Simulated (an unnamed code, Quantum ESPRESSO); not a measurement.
# Evanescent states of CaF2, fluorite type, lattice constant set to 5.39 Å, part 4 of 4

Wanted: the complex band structure of CaF2, fluorite type, lattice constant set to 5.39 Å, as for a tunnel barrier.

Quantum ESPRESSO 7.5; plane-wave DFT, LDA, GBRV ultrasoft pseudopotentials; cross-check by the unnamed code with PAW datasets.

So far. Step 2 (Self-consistent run): The run needed 10 iterations to bring the estimated error under 1e-09 Ry.

## 5. The same in the unnamed code

As a check, the same structure is run in the unnamed code.

Level of this step: plane-wave DFT, LDA, unnamed-code PAW (unnamed code).

input.yaml reads:

```yaml
crystal:
  lattice:
    - [3.8113055506, 0.0, 0.0]
    - [0.0, 3.8113055506, 0.0]
    - [0.0, 0.0, 5.39]
  atoms:
    - { symbol: Ca, position: [0.0, 0.0, 0.0] }
    - { symbol: F, position: [0.5, 0.0, 0.25] }
    - { symbol: F, position: [0.0, 0.5, 0.25] }
    - { symbol: Ca, position: [0.5, 0.5, 0.5] }
    - { symbol: F, position: [0.5, 0.0, 0.75] }
    - { symbol: F, position: [0.0, 0.5, 0.75] }
kpoints:
  mp_grid: { grid: [6, 6, 6] }
hamiltonian:
  xc: lda
scf:
  occupations: { method: fixed }
  convergence: { dr2_threshold: 1.0e-09 }
output:
  transmission:
    leads: [[0, 0]]
    kpoints: [[0, 0], [0.5, 0], [0.5, 0.5], [0.25, 0]]
    e_range: [-1.96, 8.96]
    de: 0.28
```

Run with:

```sh
$ dft run input.yaml --threads 2 --pin off --max-ram 4096MiB --backend cpu --events-out ev --progress --plain --runs-dir out
```

Numbers of over 12 decimals in the logs are rounded to 6 here.

Log:

```text
Engine: dft, aarch64-unknown-linux-gnu
Pseudopotentials: kind: paw
Pseudopotential: Ca, paw, valence charge 10, recommended cutoff 420 eV (normal), Ca.paw
Pseudopotential: F, paw, valence charge 7, recommended cutoff 420 eV (normal), F.paw
Functional definition: SPW92
  exchange = slater_x
  correlation = pw_c
Crystal: 6 atoms, lattice volume = 78.295 Å³
Basis set: ecut = 420 eV, 1523 PW (Γ)
Bands: 30, of which v1, the nominal top of the filled ones, is band 24 counted from 1 (23 counted from 0)
Symmetry: 32 space group operations
Space group: Fm-3m (ITA 225), of the structure as read, at distance tolerance 4.3e-5 Å
k-points: 40 of 216
Non-local potential: Ca, projectors of the file, l = 0: 3, l = 1: 2, l = 2: 2
Non-local potential: F, projectors of the file, l = 0: 2, l = 1: 2, l = 2: 1
PAW form: soft (Blöchl's): semilocal exchange-correlation on the pseudo side does not see the compensation charge
PAW frozen core: Ca, regenerated for the run's functional, and the local potential with it (the file was generated under x = pbe(κ = 0.804, μ = 0.219515), c = pbe(β = 0.066725))
PAW frozen core: F, regenerated for the run's functional, and the local potential with it (the file was generated under x = pbe(κ = 0.804, μ = 0.219515), c = pbe(β = 0.066725))
PAW one-centre angular grid: Ca, 110 points (default); XC on 64 Gauss nodes
PAW one-centre angular grid: F, 110 points (default); XC on 64 Gauss nodes
Initial density: superposition of atomic densities (neutral atoms: chi_scale 0, normalization atom), corrected by the library's trained network
Initial wavefunctions: pseudopotential atomic-orbital guess
Functional: x = slater, c = lda
SCF iter   1: F=—  HF=-6733.347825 eV  |F-HF|=—  |Δ(HF+E_count)|=         —  Δρ=2.00e-2  dr2=2.23e-1  ethr=1.77e-3  ⟨swp⟩=4.9  Hψ=4656  notcnv=0  defer=136
preconditioner: auto → Resta (q_TF=auto, 2.515 Å⁻¹)  ε∞=3.4  [insulator: Δε(μ)=6.882 eV  Ē_g=17.898 eV  n_scr=20 (ndim 8)  ℏωp=27.8 eV  f_vac=0.109  ε∞_Penn≈3.4]
SCF iter   2: F=—  HF=-6733.284618 eV  |F-HF|=—  |Δ(HF+E_count)|=   6.32e-2  Δρ=5.41e-3  dr2=8.00e-3  ethr=4.65e-4  ⟨swp⟩=2.0  Hψ=2140  notcnv=0  defer=159
SCF iter   3: F=—  HF=-6733.282464 eV  |F-HF|=—  |Δ(HF+E_count)|=   2.15e-3  Δρ=2.31e-3  dr2=2.50e-3  ethr=1.67e-5  ⟨swp⟩=2.5  Hψ=1719  notcnv=0  defer=160
SCF iter   4: F=—  HF=-6733.281897 eV  |F-HF|=—  |Δ(HF+E_count)|=   5.67e-4  Δρ=7.30e-4  dr2=2.99e-4  ethr=5.20e-6  ⟨swp⟩=2.0  Hψ=1206  notcnv=0  defer=158
SCF iter   5: F=—  HF=-6733.281835 eV  |F-HF|=—  |Δ(HF+E_count)|=   6.22e-5  Δρ=1.11e-4  dr2=1.12e-5  ethr=6.24e-7  ⟨swp⟩=2.5  Hψ=1874  notcnv=0  defer=158
SCF iter   6: F=—  HF=-6733.281839 eV  |F-HF|=—  |Δ(HF+E_count)|=   3.79e-6  Δρ=1.31e-5  dr2=1.54e-7  ethr=2.34e-8  ⟨swp⟩=2.1  Hψ=1479  notcnv=0  defer=119
SCF iter   7: F=—  HF=-6733.281837 eV  |F-HF|=—  |Δ(HF+E_count)|=   1.13e-6  Δρ=1.63e-6  dr2=1.21e-9  ethr=3.21e-10  ⟨swp⟩=2.1  Hψ=1990  notcnv=0  defer=104
SCF iter   8: F=-6733.281837 eV  HF=-6733.281837 eV  |F-HF|=1.46e-11  |Δ(HF+E_count)|=   1.24e-9  Δρ=1.89e-7  dr2=1.73e-11  ethr=2.08e-12  ⟨swp⟩=9.2  Hψ=4965  notcnv=0
SCF 1 converged in 8 iterations: F = -6733.281837 eV  dr2 = 1.73e-11
  greatest PAW one-centre occupation: 0.996 electrons in one spin orbital (limit 2), on the Ca atom at site 3 (counted from 0), in its partial waves of l = 0
transmission: 9 of 36 steps passed
transmission: 18 of 36 steps passed
transmission: 27 of 36 steps passed
transmission: 36 of 36 steps passed
SCF converged after 8 iterations
Free energy (F): -6733.281837 eV
Harris-Foulkes:  -6733.281837 eV  (|F-HF|=1.46e-11)
Internal energy: -6733.281837 eV  (E = F + TS)
E sigma→0 (E₀):  -6733.281837 eV
Fermi energy:    3.284336 eV
--- Per-component energies (eV) ---
  E_band       = -366.333357
  E_kinetic    = 1380.784756
  E_local      = -3509.793809  (includes V_loc(G=0)·N_el)
  E_nonlocal   = 436.463187
  E_hartree    = 1237.652347
  E_xc         = -586.134419
  E_vxc        = -748.775557  (∫ρ·V_xc dr)
  E_paw        = -2382.862714  (= ΣΔE_a)
  E_vpaw       = -400.324829  (= ΣTr[D̂ρ^β])
  E_aug_tail   = 0.008090  (compensation charges beyond the density's cutoff)
  E_ewald      = -3310.418613
  E_core_change = 1.019338  (= ΣΔE_core)
  E_smearing   = -0.000000  (= −TS)
  E_closure    = -0.000000  (closes the sum)
  Σ components = -6733.281837   (vs F -6733.281837, Δ=0.00e0)
--- Band table (eV; the first three rows and the last of 40) ---
  k-point 0: bands = [... 20 lower, 3.0176, 3.0176, 3.0177, 3.2843, 10.4457, 11.2697, 12.4780, 12.4780, ... 2 higher]
  k-point 1: bands = [... 20 lower, 2.9179, 3.0240, 3.0240, 3.1001, 10.6997, 11.3622, 12.4606, 12.5381, ... 2 higher]
  k-point 2: bands = [... 20 lower, 2.9769, 2.9769, 3.0320, 3.0320, 11.3552, 11.5985, 12.4030, 12.7081, ... 2 higher]
  k-point 39: bands = [... 20 lower, 2.9786, 2.9786, 3.1861, 3.1861, 11.6193, 11.6193, 13.1309, 13.1309, ... 2 higher]
--- Transmission ---
  basis      : 129 plane waves across, 9 finite elements along
  points     : 4, as listed
  energies   : 40 from -1.960000 to 8.960000 eV about the Fermi level, 0.280000 eV apart; the leads are filled to 3.580684 eV, and channels, transmission and decay are at 3.640000 eV
  crystal 0  : F4Ca2, at the sites [0, 0], period 5.3900 Å: whole cells are its period
    offset         : up to 0.0000 Å between an atom of the period and one for which it stands
    channels       : 0.000000e0 a spin
    conductance    : none, the energies end too early or step too widely for 300 K: set another output.transmission.e_range or a lower de, or, where they end at an eighth of basis.ecutwfc, a higher one
    slowest decay  : 0.5086 /Å at (0.0000, 0.0000)
```

Elapsed: 19 s, on 2 threads of Arm Neoverse V2, shared host; peak memory 0.39 GiB; 25 s of CPU time.

This step gave:

| Item | Value |
| --- | --- |
| free energy | -6733.2818 eV |
| gap by band count | 7.161 eV |
| symmetry operations | 32 |
| slowest decay at the grid energy nearest mid-gap | 0.5086 Å⁻¹ |
| peak of the smallest κ at the zone centre | 0.5089 Å⁻¹ |
| peak of the smallest κ at (1/2, 0) | 0.7037 Å⁻¹ |
| peak of the smallest κ at (1/2, 1/2) | 0.8601 Å⁻¹ |
| peak of the smallest κ at (1/4, 0) | 0.6011 Å⁻¹ |
| valence top, on the run's zero | 3.284 eV |

K across = (0, 0) in the cell's reciprocal vectors; values within 0.0025 1/Å of each other count once, columns are sorted by size at each energy, a dash where no further value was kept. Im kz of the slowest decaying states against energy, zero at the highest filled level of the SCF mesh:

```csv
energy (eV),decay 1 (Å⁻¹),decay 2 (Å⁻¹),decay 3 (Å⁻¹)
-1.96,0.941,1.35,1.38
-1.68,0.182,0.928,1.34
-1.40,0.388,0.901,1.33
-1.12,0.451,0.858,1.32
-0.84,0.449,0.791,1.30
-0.56,0.351,0.676,1.29
-0.28,0.231,1.27,1.28
0.00,0.0176,0.200,0.583
0.28,0.229,0.277,0.723
0.56,0.314,0.331,0.809
1.12,0.404,0.420,0.921
1.40,0.431,0.458,0.961
1.68,0.452,0.489,0.994
1.96,0.469,0.515,1.02
2.24,0.483,0.537,1.05
2.52,0.494,0.555,1.07
2.80,0.502,0.571,1.07
3.08,0.507,0.584,1.05
3.36,0.509,0.595,1.03
3.64,0.509,0.604,1.01
3.92,0.506,0.611,0.984
4.20,0.500,0.616,0.958
4.48,0.491,0.620,0.930
4.76,0.479,0.621,0.901
5.04,0.463,0.621,0.870
5.32,0.443,0.620,0.837
5.60,0.419,0.616,0.801
5.88,0.389,0.611,0.763
6.44,0.305,0.596,0.673
6.72,0.244,0.585,0.620
7.00,0.150,0.559,0.571
7.28,0.484,0.555,0.736
7.56,0.387,0.536,0.711
7.84,0.234,0.514,0.684
8.12,0.487,0.653,0.747
8.40,0.454,0.617,0.654
8.68,0.105,0.413,0.537
8.96,0.120,0.361,0.371
```

K across = (0, 0) in the cell's reciprocal vectors. Re kz of states that move upwards against energy, zero at the highest filled level of the SCF mesh:

```
energy (eV)  channel 1 (Å⁻¹)  channel 2 (Å⁻¹)  channel 3 (Å⁻¹)  channel 4 (Å⁻¹)
      -1.96           -0.439           -0.439            0.312            0.522
      -1.40           -0.484            0.532                -                -
      -1.12           -0.541           -0.404                -                -
      -0.56           -0.354           -0.221                -                -
      -0.28           -0.242          -0.0432            0.500            0.500
       0.00                -                -                -                -
       0.28                -                -                -                -
       0.56                -                -                -                -
       1.12                -                -                -                -
       1.40                -                -                -                -
       1.96                -                -                -                -
       2.52                -                -                -                -
       2.80                -                -                -                -
       3.36                -                -                -                -
       3.64                -                -                -                -
       4.20                -                -                -                -
       4.48                -                -                -                -
       5.04                -                -                -                -
       5.60                -                -                -                -
       5.88                -                -                -                -
       6.44                -                -                -                -
       6.72                -                -                -                -
       7.28            0.132                -                -                -
       7.56            0.246                -                -                -
       8.12            0.237            0.401                -                -
       8.40            0.451            0.482                -                -
       8.96                -                -                -                -
```

K across = (1/2, 0) in the cell's reciprocal vectors; values within 0.0025 1/Å of each other count once, columns are sorted by size at each energy, a dash where no further value was kept. The Im kz of the slowest decaying states by energy, zero at the highest filled level of the SCF mesh:

```csv
energy (eV),decay 1 (Å⁻¹),decay 2 (Å⁻¹),decay 3 (Å⁻¹)
-1.96,0.474,0.477,-
-1.68,0.147,0.172,-
-1.12,0.143,-,-
-0.84,0.167,0.333,-
-0.56,0.445,0.529,-
0.00,0.240,0.666,0.733
0.28,0.346,0.734,0.799
0.56,0.417,0.787,0.852
1.12,0.512,0.868,0.931
1.40,0.547,0.899,0.960
1.68,0.576,0.926,0.984
2.24,0.622,0.968,1.02
2.52,0.640,0.985,1.03
2.80,0.656,1.00,1.03
3.36,0.679,1.02,1.03
3.64,0.688,1.03,1.03
4.20,0.700,1.01,1.05
4.48,0.703,0.994,1.05
4.76,0.704,0.977,1.05
5.32,0.698,0.939,1.06
5.60,0.691,0.919,1.05
5.88,0.681,0.898,1.05
6.44,0.645,0.861,1.04
6.72,0.619,0.845,1.04
7.00,0.586,0.832,1.03
7.56,0.497,0.811,1.00
7.84,0.437,0.805,0.982
8.12,0.363,0.801,0.959
8.68,0.812,0.888,0.956
8.96,0.824,0.834,0.845
```

K across = (1/2, 1/2) in the cell's reciprocal vectors; values within 0.0025 1/Å of each other count once, columns are sorted by size at each energy, a dash where no further value was kept. Table of Im kz of the slowest decaying states by energy, zero at the highest filled level of the SCF mesh:

| energy (eV) | decay 1 (Å⁻¹) | decay 2 (Å⁻¹) | decay 3 (Å⁻¹) |
| --- | --- | --- | --- |
| -1.96 | 0.316 | 1.21 | - |
| -1.68 | 0.153 | 1.13 | - |
| -1.40 | 0.363 | 1.04 | - |
| -1.12 | 0.473 | 0.927 | - |
| -0.84 | 0.552 | 0.772 | - |
| -0.56 | 0.516 | 0.613 | - |
| -0.28 | 0.151 | 0.203 | 0.662 |
| 0.00 | 0.0488 | 0.359 | 0.704 |
| 0.28 | 0.452 | 0.601 | 0.738 |
| 0.56 | 0.520 | 0.768 | - |
| 1.12 | 0.617 | 0.816 | 0.951 |
| 1.40 | 0.654 | 0.834 | 1.01 |
| 1.68 | 0.686 | 0.850 | 1.05 |
| 1.96 | 0.713 | 0.864 | 1.09 |
| 2.24 | 0.737 | 0.875 | 1.12 |
| 2.52 | 0.758 | 0.883 | 1.14 |
| 2.80 | 0.777 | 0.889 | 1.16 |
| 3.08 | 0.793 | 0.893 | 1.18 |
| 3.36 | 0.808 | 0.895 | 1.20 |
| 3.64 | 0.821 | 0.893 | 1.21 |
| 3.92 | 0.834 | 0.890 | 1.22 |
| 4.20 | 0.844 | 0.883 | 1.22 |
| 4.48 | 0.854 | 0.873 | 1.23 |
| 4.76 | 0.860 | 0.863 | 1.23 |
| 5.04 | 0.843 | 0.871 | 1.23 |
| 5.32 | 0.823 | 0.879 | 1.23 |
| 5.60 | 0.797 | 0.885 | 1.23 |
| 5.88 | 0.768 | 0.892 | 1.22 |
| 6.44 | 0.691 | 0.903 | 1.20 |
| 6.72 | 0.642 | 0.908 | 1.18 |
| 7.00 | 0.583 | 0.913 | 1.17 |
| 7.28 | 0.509 | 0.918 | 1.16 |
| 7.56 | 0.412 | 0.923 | 1.14 |
| 7.84 | 0.254 | 0.928 | 1.09 |
| 8.12 | 0.933 | 1.05 | 1.12 |
| 8.40 | 0.136 | 0.938 | 1.00 |
| 8.68 | 0.261 | 0.942 | 0.947 |
| 8.96 | 0.296 | 0.883 | 0.947 |

K across = (1/4, 0) in the cell's reciprocal vectors; values within 0.0025 1/Å of each other count once, columns are sorted by size at each energy, a dash where no further value was kept. Im kz of the slowest decaying states against energy, zero at the highest filled level of the SCF mesh:

```csv
energy (eV),decay 1 (Å⁻¹),decay 2 (Å⁻¹),decay 3 (Å⁻¹)
-1.96,0.592,0.597,1.04
-1.68,0.674,0.685,0.879
-1.40,0.0120,0.278,0.666
-1.12,0.340,0.560,0.631
-0.84,0.171,0.266,0.531
-0.56,1.01,1.41,-
-0.28,0.493,0.695,0.952
0.00,0.153,0.220,0.639
0.28,0.282,0.309,0.730
0.56,0.358,0.369,0.796
1.12,0.453,0.459,0.890
1.40,0.483,0.495,0.925
1.68,0.508,0.525,0.955
1.96,0.529,0.550,0.981
2.24,0.547,0.571,1.00
2.52,0.562,0.589,1.02
2.80,0.574,0.605,1.04
3.08,0.584,0.617,1.05
3.36,0.591,0.628,1.07
3.64,0.597,0.636,1.08
3.92,0.600,0.642,1.09
4.20,0.601,0.647,1.07
4.48,0.600,0.650,1.04
4.76,0.597,0.650,1.01
5.04,0.591,0.649,0.982
5.32,0.583,0.646,0.950
5.60,0.572,0.641,0.919
5.88,0.556,0.634,0.888
6.44,0.513,0.609,0.826
6.72,0.482,0.589,0.796
7.00,0.444,0.562,0.764
7.28,0.395,0.523,0.720
7.56,0.332,0.466,0.677
7.84,0.243,0.380,0.638
8.12,0.0508,0.231,0.601
8.40,0.562,0.608,0.803
8.68,0.520,0.564,0.669
8.96,0.101,0.470,0.483
```

## 6. Worked from the printed numbers

T falls as exp(−2κd). With κ = 0.507 1/Å, 10 Å of barrier pass exp(−2 × 0.507 × 10) = 3.9e-5 of that channel, interfaces aside.

## 7. Outcome

| Item | Value |
| --- | --- |
| gap on the SCF mesh | 7.14 eV |
| smallest κ at mid-gap among the four k points, at the zone centre | 0.507 Å⁻¹ |
| peak of the smallest κ in the stop band at the zone centre | 0.507 Å⁻¹ |
| peak of the smallest κ in the stop band at (1/2, 0) | 0.702 Å⁻¹ |
| peak of the smallest κ in the stop band at (1/2, 1/2) | 0.859 Å⁻¹ |
| peak of the smallest κ in the stop band at (1/4, 0) | 0.599 Å⁻¹ |
| energy of the peak at the zone centre, over the highest filled level | 3.36 eV |
| peak at the zone centre by the unnamed code | 0.509 Å⁻¹ |

**Reading.** With a gap of 7.14 eV on the mesh, the smallest κ at mid-gap among the four k points, at the zone centre is 0.507 Å⁻¹ (LDA, GBRV ultrasoft). For a barrier with the Fermi level at mid-gap the slowest state found, at the zone centre, loses a factor of ten in probability every 2.3 Å or so. Stop bands away from the zone centre are mostly wider than the gap, so their peaks can lie above the conduction bottom. At the zone centre pwcond's peak is 0.507 and the unnamed code's 0.509 1/Å, 0 % apart. The cell is the a/√2 one, turned by 45°, with two primitive cells, so X along [001] folds onto kz = 0. A semilocal gap is too small, often by a third to a half and by more in narrow-gap crystals, so real barriers decay faster.

[Logs are printed without paths, hosts, clocks, repeated set-up lines and the standing remarks that a program may print on its own settings, such as how far it seeks lower states.]

[Hosts, paths, dates, database ids (printed as entryN), source tags and the programs' standing remarks are cut or masked in the printed files.]

[Maps of the electrostatic potential energy from the unnamed code leave out the sawtooth potential of an applied field or a dipole correction, so their vacuum need not be flat; planar profiles and work functions include it.]
